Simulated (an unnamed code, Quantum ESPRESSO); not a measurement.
# Gate doping of 1T-MgBr2, 1 layer, part 2 of 7

How rigid are the bands of 1T-MgBr2, 1 layer under field-effect doping?

Quantum ESPRESSO 7.5; plane-wave DFT, PBE, GBRV ultrasoft pseudopotentials; geometry by the unnamed code with PAW datasets.

So far: Set-up; Relaxation with the unnamed code.

## Step 3: Ground state: neutral sheet, no gate

The neutral sheet is the reference for densities and bands.

Level of this step: plane-wave DFT, PBE, GBRV ultrasoft pseudopotentials (Quantum ESPRESSO 7.5).

File g0.in:

```
&control
  prefix = 'g0'
  outdir = './out'
  pseudo_dir = './pseudo'
  calculation = 'scf'
  tprnfor = .true.
  tefield = .true.
  dipfield = .true.
/
&system
  ibrav = 0
  nat = 3
  ntyp = 2
  ecutwfc = 40
  ecutrho = 200
  occupations = 'smearing'
  smearing = 'fd'
  degauss = 0.004
  edir = 3
  emaxpos = 0.224965
  eopreg = 0.01
  eamp = 0.0
  nbnd = 18
/
&electrons
  conv_thr = 1e-07
  mixing_beta = 0.4
  electron_maxstep = 120
  mixing_mode = 'local-TF'
/
ATOMIC_SPECIES
  Br  79.9040  br_pbe_v1.4.uspp.F.UPF
  Mg  24.3050  mg_pbe_v1.4.uspp.F.UPF
CELL_PARAMETERS angstrom
  3.88116207667494 0.00000000000000 0.00000000000000
  -1.94058103833747 3.36118495460527 -0.00000000000000
  0.00000000000000 0.00000000000000 24.47621236300000
ATOMIC_POSITIONS crystal
  Br  0.666666666667 0.333333333333 0.438425020650
  Mg  0.000000000000 -0.000000000000 0.500000197137
  Br  0.333333333333 0.666666666667 0.561574782213
K_POINTS automatic
  12 12 1 0 0 0
```

Command:

```sh
OMP_NUM_THREADS=1 mpirun -n 4 pw.x -nk 4 -in g0.in > g0.out
```

What it wrote:

```text
Program PWSCF v.7.5 starts
[citation notice left out]

     Parallel version (MPI & OpenMP), running on       4 processor cores
     Number of MPI processes:                 4
     Threads/MPI process:                     1

     MPI processes distributed on     1 nodes
[...]
Current dimensions of program PWSCF are:
     Max number of different atomic species (ntypx) = 10
     Max number of k-points (npk) =  40000
     Max angular momentum in pseudopotentials (lmaxx) =  4
     Presently no symmetry can be used with electric field

     K-points division:     npool     =       4
     Subspace diagonalization in iterative solution of the eigenvalue problem:
     a serial algorithm will be used

     G-vector sticks info
     --------------------
     sticks:   dense  smooth     PW     G-vecs:    dense   smooth      PW
     Sum         745     595    199               103157    73681   13587

     Using Slab Decomposition

     bravais-lattice index     =            0
     lattice parameter (alat)  =       7.3343  a.u.
     unit-cell volume          =    2154.7406 (a.u.)^3
     number of atoms/cell      =            3
     number of atomic types    =            2
     number of electrons       =        24.00
     number of Kohn-Sham states=           18
     kinetic-energy cutoff     =      40.0000  Ry
     charge density cutoff     =     200.0000  Ry
     scf convergence threshold =      1.0E-07
     mixing beta               =       0.4000
     number of iterations used =            8  local-TF  mixing
     Exchange-correlation=  SLA  PW   PBX  PBC
                           (   1   4   3   4   0   0   0)

     celldm(1)=   7.334333  celldm(2)=   0.000000  celldm(3)=   0.000000
     celldm(4)=   0.000000  celldm(5)=   0.000000  celldm(6)=   0.000000

     crystal axes: (cart. coord. in units of alat)
               a(1) = (   1.000000   0.000000   0.000000 )
               a(2) = (  -0.500000   0.866025  -0.000000 )
               a(3) = (   0.000000   0.000000   6.306413 )

     reciprocal axes: (cart. coord. in units 2 pi/alat)
               b(1) = (  1.000000  0.577350 -0.000000 )
               b(2) = (  0.000000  1.154701  0.000000 )
               b(3) = ( -0.000000  0.000000  0.158569 )

     PseudoPot. # 1 for Br read from file:
     ./pseudo/br_pbe_v1.4.uspp.F.UPF
     Pseudo is Ultrasoft + core correction, Zval =  7.0
     Generated by new atomic code, or converted to UPF format
     Using radial grid of  879 points,  6 beta functions with:
                l(1) =   0
                l(2) =   0
                l(3) =   1
                l(4) =   1
                l(5) =   2
                l(6) =   2
     Q(r) pseudized with  8 coefficients,  rinner =    1.100   1.100   1.100
                                                       1.100   1.100

     PseudoPot. # 2 for Mg read from file:
     ./pseudo/mg_pbe_v1.4.uspp.F.UPF
     Pseudo is Ultrasoft, Zval = 10.0
     Generated by new atomic code, or converted to UPF format
     Using radial grid of  821 points,  7 beta functions with:
                l(1) =   0
                l(2) =   0
                l(3) =   0
                l(4) =   1
                l(5) =   1
                l(6) =   2
                l(7) =   2
     Q(r) pseudized with  8 coefficients,  rinner =    1.200   1.200   1.200
                                                       1.200   1.200

     atomic species   valence    mass     pseudopotential
     Br                7.00    79.90400     Br( 1.00)
     Mg               10.00    24.30500     Mg( 1.00)

     No symmetry found

   Cartesian axes

     site n.     atom                  positions (alat units)
         1        Br     tau(   1) = (   0.5000000   0.2886751   2.7648894  )
         2        Mg     tau(   2) = (   0.0000000   0.0000000   3.1532079  )
         3        Br     tau(   3) = (  -0.0000000   0.5773503   3.5415227  )

     number of k points=    74  Fermi-Dirac smearing, width (Ry)=  0.0040
                       cart. coord. in units 2pi/alat
        k(    1) = (   0.0000000   0.0000000   0.0000000), wk =   0.0138889
        k(    2) = (   0.0000000   0.0962250   0.0000000), wk =   0.0277778
        k(    3) = (   0.0000000   0.1924501   0.0000000), wk =   0.0277778
        k(    4) = (   0.0000000   0.2886751   0.0000000), wk =   0.0277778
        k(    5) = (   0.0000000   0.3849002   0.0000000), wk =   0.0277778
        k(    6) = (   0.0000000   0.4811252   0.0000000), wk =   0.0277778
        k(    7) = (   0.0000000  -0.5773503   0.0000000), wk =   0.0138889
        k(    8) = (   0.0833333   0.0481125   0.0000000), wk =   0.0277778
        k(    9) = (   0.0833333   0.1443376   0.0000000), wk =   0.0277778
        k(   10) = (   0.0833333   0.2405626   0.0000000), wk =   0.0277778
[...]
k(   74) = (  -0.5000000  -0.8660254   0.0000000), wk =   0.0138889

     Dense  grid:   103157 G-vectors     FFT dimensions: (  36,  36, 216)

     Smooth grid:    73681 G-vectors     FFT dimensions: (  30,  30, 192)

     Initial potential from superposition of free atoms

     starting charge      23.6997, renormalised to      24.0000

     negative rho (up, down):  7.218E-04 0.000E+00

     Adding external electric field

     Computed dipole along edir(3) :
        Dipole               -0.0000 Ry au,         -0.0000 Debye
        Dipole field         -0.0000 Ry au,

        Potential amp.        0.0000 Ry
        Total length         45.7908 bohr

     Starting wfcs are   13 randomized atomic wfcs +    5 random wfcs

     Self-consistent Calculation

     iteration #  1     ecut=    40.00 Ry     beta= 0.40
     Davidson diagonalization with overlap
     ethr =  1.00E-02,  avg # of iterations =  7.5

     Threshold (ethr) on eigenvalues was too large:
     Diagonalizing with lowered threshold

     Davidson diagonalization with overlap
     ethr =  3.46E-04,  avg # of iterations =  5.8

     negative rho (up, down):  1.242E-04 0.000E+00

     Adding external electric field

     Computed dipole along edir(3) :
        Dipole               -0.0196 Ry au,         -0.0499 Debye
        Dipole field         -0.0001 Ry au,

        Potential amp.        0.0105 Ry
        Total length         45.7908 bohr

     total energy              =    -219.37226553 Ry
     estimated scf accuracy    <       0.08327485 Ry

     iteration #  2     ecut=    40.00 Ry     beta= 0.40
[...]
negative rho (up, down):  1.271E-06 0.000E+00

[...]
Dipole               -0.0744 Ry au,         -0.1891 Debye
[...]
total energy              =    -219.34384405 Ry
     estimated scf accuracy    <       0.04937364 Ry

     iteration #  3     ecut=    40.00 Ry     beta= 0.40
[...]
negative rho (up, down):  2.426E-06 0.000E+00

[...]
Dipole               -0.0585 Ry au,         -0.1488 Debye
[...]
total energy              =    -219.34991626 Ry
     estimated scf accuracy    <       0.00377475 Ry

     iteration #  4     ecut=    40.00 Ry     beta= 0.40
[...]
negative rho (up, down):  4.632E-05 0.000E+00

[...]
Dipole               -0.0399 Ry au,         -0.1015 Debye
[...]
total energy              =    -219.34999689 Ry
     estimated scf accuracy    <       0.00043040 Ry

     iteration #  5     ecut=    40.00 Ry     beta= 0.40
[...]
negative rho (up, down):  1.271E-04 0.000E+00

[...]
Dipole               -0.0116 Ry au,         -0.0295 Debye
[...]
total energy              =    -219.35003379 Ry
     estimated scf accuracy    <       0.00006589 Ry

     iteration #  6     ecut=    40.00 Ry     beta= 0.40
[...]
negative rho (up, down):  4.937E-05 0.000E+00

[...]
Dipole               -0.0077 Ry au,         -0.0197 Debye
[...]
total energy              =    -219.35004485 Ry
     estimated scf accuracy    <       0.00000873 Ry

     iteration #  7     ecut=    40.00 Ry     beta= 0.40
[...]
negative rho (up, down):  1.803E-05 0.000E+00

[...]
Dipole               -0.0034 Ry au,         -0.0086 Debye
[...]
total energy              =    -219.35004703 Ry
     estimated scf accuracy    <       0.00000604 Ry

     iteration #  8     ecut=    40.00 Ry     beta= 0.40
[...]
negative rho (up, down):  4.676E-05 0.000E+00

[...]
Dipole               -0.0007 Ry au,         -0.0017 Debye
[...]
total energy              =    -219.35004672 Ry
     estimated scf accuracy    <       0.00000319 Ry

     iteration #  9     ecut=    40.00 Ry     beta= 0.40
[...]
negative rho (up, down):  1.268E-04 0.000E+00

[...]
Dipole                0.0003 Ry au,          0.0007 Debye
[...]
total energy              =    -219.35004665 Ry
     estimated scf accuracy    <       0.00000123 Ry

     iteration # 10     ecut=    40.00 Ry     beta= 0.40
[...]
negative rho (up, down):  8.950E-05 0.000E+00

[...]
Dipole                0.0003 Ry au,          0.0007 Debye
[...]
total energy              =    -219.35004657 Ry
     estimated scf accuracy    <       0.00000050 Ry

     iteration # 11     ecut=    40.00 Ry     beta= 0.40
[...]
negative rho (up, down):  7.914E-05 0.000E+00

[...]
Dipole               -0.0008 Ry au,         -0.0019 Debye
[...]
End of self-consistent calculation

          k = 0.0000 0.0000 0.0000 (  9303 PWs)   bands (ev):

   -79.1966 -45.9615 -45.9580 -45.9580 -18.4271 -17.9332  -7.6586  -5.3620
    -5.2715  -5.2715  -4.9568  -4.9568  -0.1893   1.0661   2.0949   2.1177
     2.5695   3.0390

          k = 0.0000 0.0962 0.0000 (  9261 PWs)   bands (ev):

   -79.1966 -45.9614 -45.9582 -45.9581 -18.3973 -17.9175  -7.6306  -5.6088
    -5.3378  -5.2557  -5.1522  -4.9740   0.0750   1.3326   2.1744   2.1978
     2.6275   3.1055

          k = 0.0000 0.1925 0.0000 (  9225 PWs)   bands (ev):

   -79.1966 -45.9614 -45.9587 -45.9582 -18.3129 -17.8752  -7.5692  -6.1571
    -5.6170  -5.4975  -5.2293  -5.0348   0.6495   1.8154   2.3511   2.4634
     2.7785   3.2715

          k = 0.0000 0.2887 0.0000 (  9223 PWs)   bands (ev):

   -79.1966 -45.9613 -45.9593 -45.9584 -18.1894 -17.8198  -7.5640  -6.7618
    -6.0210  -5.6861  -5.2486  -5.1313   1.0497   1.7976   2.5906   2.9343
     3.2319   3.4599

          k = 0.0000 0.3849 0.0000 (  9207 PWs)   bands (ev):

   -79.1966 -45.9612 -45.9599 -45.9585 -18.0519 -17.7712  -7.7535  -7.2112
    -6.1780  -5.8535  -5.3066  -5.2328   0.8691   1.8320   2.7515   3.3202
     3.6610   3.9164

          k = 0.0000 0.4811 0.0000 (  9176 PWs)   bands (ev):

   -79.1966 -45.9611 -45.9603 -45.9586 -17.9335 -17.7482  -8.0214  -7.4692
    -6.1101  -5.9664  -5.4013  -5.3076   0.5908   1.8566   2.5981   3.6708
     4.2205   4.6556

[...]
the Fermi energy is    -2.3038 ev

!    total energy              =    -219.35004660 Ry
     estimated scf accuracy    <       0.00000004 Ry
     smearing contrib. (-TS)   =       0.00000000 Ry
     internal energy E=F+TS    =    -219.35004660 Ry

     The total energy is F=E-TS. E is the sum of the following terms:
     one-electron contribution =    -919.02768283 Ry
     hartree contribution      =     456.97170123 Ry
     xc contribution           =     -69.26245017 Ry
     ewald contribution        =     311.96838517 Ry
     electric field correction =       0.00000000 Ry

     convergence has been achieved in  11 iterations

     negative rho (up, down):  7.914E-05 0.000E+00

     Forces acting on atoms (cartesian axes, Ry/au):

     atom    1 type  1   force =    -0.00000016    0.00000023   -0.00000837
     atom    2 type  2   force =    -0.00000017   -0.00000053   -0.00014341
     atom    3 type  1   force =     0.00000033    0.00000030    0.00015178

     Total force =     0.000209     Total SCF correction =     0.000748
     SCF correction compared to forces is large: reduce conv_thr to get better values

[...]
=------------------------------------------------------------------------------=
   JOB DONE.
=------------------------------------------------------------------------------=
```

Numbers from this step:

```
free energy                          : -2984.4094 eV
Fermi energy                         : -2.304 eV
dipole along the normal              : -3.96e-4 e·Å
valence top, on the run's zero       : -4.957 eV
conduction bottom, on the run's zero : -0.1893 eV
gap by band count                    : 4.767 eV
```

The run needed 11 iterations to bring the estimated error under 1e-07 Ry.

## Step 4: Density by pp.x

The density shows how far the electrons spill into the vacuum.

File g0.rho.in:

```
&inputpp
  prefix = 'g0'
  outdir = './out'
  filplot = 'g0.rho.dat'
  plot_num = 0
/
```

Command:

```sh
OMP_NUM_THREADS=1 mpirun -n 4 pp.x -in g0.rho.in > g0.rho.out
```

What it wrote:

```text
[banner, memory and clock lines left out]
Program POST-PROC v.7.5 starts

          URL

     ./out/g0.save/

     IMPORTANT: XC functional enforced from input :
     Exchange-correlation= PBE
                           (   1   4   3   4   0   0   0)
     Any further DFT definition will be discarded
     Please, verify this is what you really want

     negative rho (up, down):  7.914E-05 0.000E+00

     Adding external electric field

     Computed dipole along edir(3) :
        Dipole               -0.0008 Ry au,         -0.0019 Debye
        Dipole field         -0.0000 Ry au,

        Potential amp.        0.0004 Ry
        Total length         45.7908 bohr

     Calling punch_plot, plot_num =   0
     Writing data to file  g0.rho.dat
     Message from routine chdens:
     namelist plot not found or invalid, exiting
```

Read from the output:

| Quantity | Value |
| --- | --- |
| electrons by integration | 24.00 e |

The valence density, planar mean oscillates, so the rows of the table below give means over windows of 1 Å about each position, cut where the curve ends. Its maxima inside the range that stand out by 2 % of the span (Å: e/Å³): 10.8: 0.354, 12.2: 1.19, 13.7: 0.354. Its minima: 11.7: 0.225, 12.8: 0.225.

Mean over planes. The valence density, planar mean by z; means over each step:

z (Å), valence density, planar mean (e/Å³) and a bar:
```
        7       0.00 
        8       0.00 
        9       0.01 #
       10       0.19 #########
       11       0.32 ###############
       12       0.65 ##############################
       13       0.31 ##############
       14       0.30 ##############
       15       0.06 ###
       16       0.00 
       17       0.00
```

Valence density in the ca plane at fractional y = 0.333, with atoms of Br within 0.2 Å of it. It is the smooth field of the valence electrons, not physical close to the nuclei.

Ten steps, logarithmic in the rise over the least value, from '0' (0.0 e/Å³) to '9' (2.1 e/Å³), each cell a mean:
```
00000000000000002356776533344332100000000000
00000000000000013578887642222211000000000000
00000000000000013687978642111110000000000000
00000000000000013687978642111110000000000000
00000000000000013578887642222211000000000000
00000000000000002357776533334332100000000000
00000000000000001234554333455542100000000000
00000000000000000112333334566653200000000000
00000000000000000112333334566653200000000000
00000000000000001234444323455543100000000000
```
Columns run along c (16.0 Å, from fractional 0.14 to 0.80 of the cell), rows up along a (3.9 Å). Atoms in or near the plane, at fractional coordinates: Br at (0.44, 0.67).

## Step 5: Potential by pp.x

The neutral sheet's potential is written as the reference.

File g0.pot.in:

```
&inputpp
  prefix = 'g0'
  outdir = './out'
  filplot = 'g0.pot.dat'
  plot_num = 11
/
```

Command:

```sh
OMP_NUM_THREADS=1 mpirun -n 4 pp.x -in g0.pot.in > g0.pot.out
```

[end of part 2 of 7]

[Logs are printed without paths, hosts, clocks, repeated set-up lines and the standing remarks that a program may print on its own settings, such as how far it seeks lower states.]

[Hosts, paths, dates, database ids (printed as entryN), source tags and the programs' standing remarks are cut or masked in the printed files.]

[Maps of the electrostatic potential energy from the unnamed code leave out the sawtooth potential of an applied field or a dipole correction, so their vacuum need not be flat; planar profiles and work functions include it.]
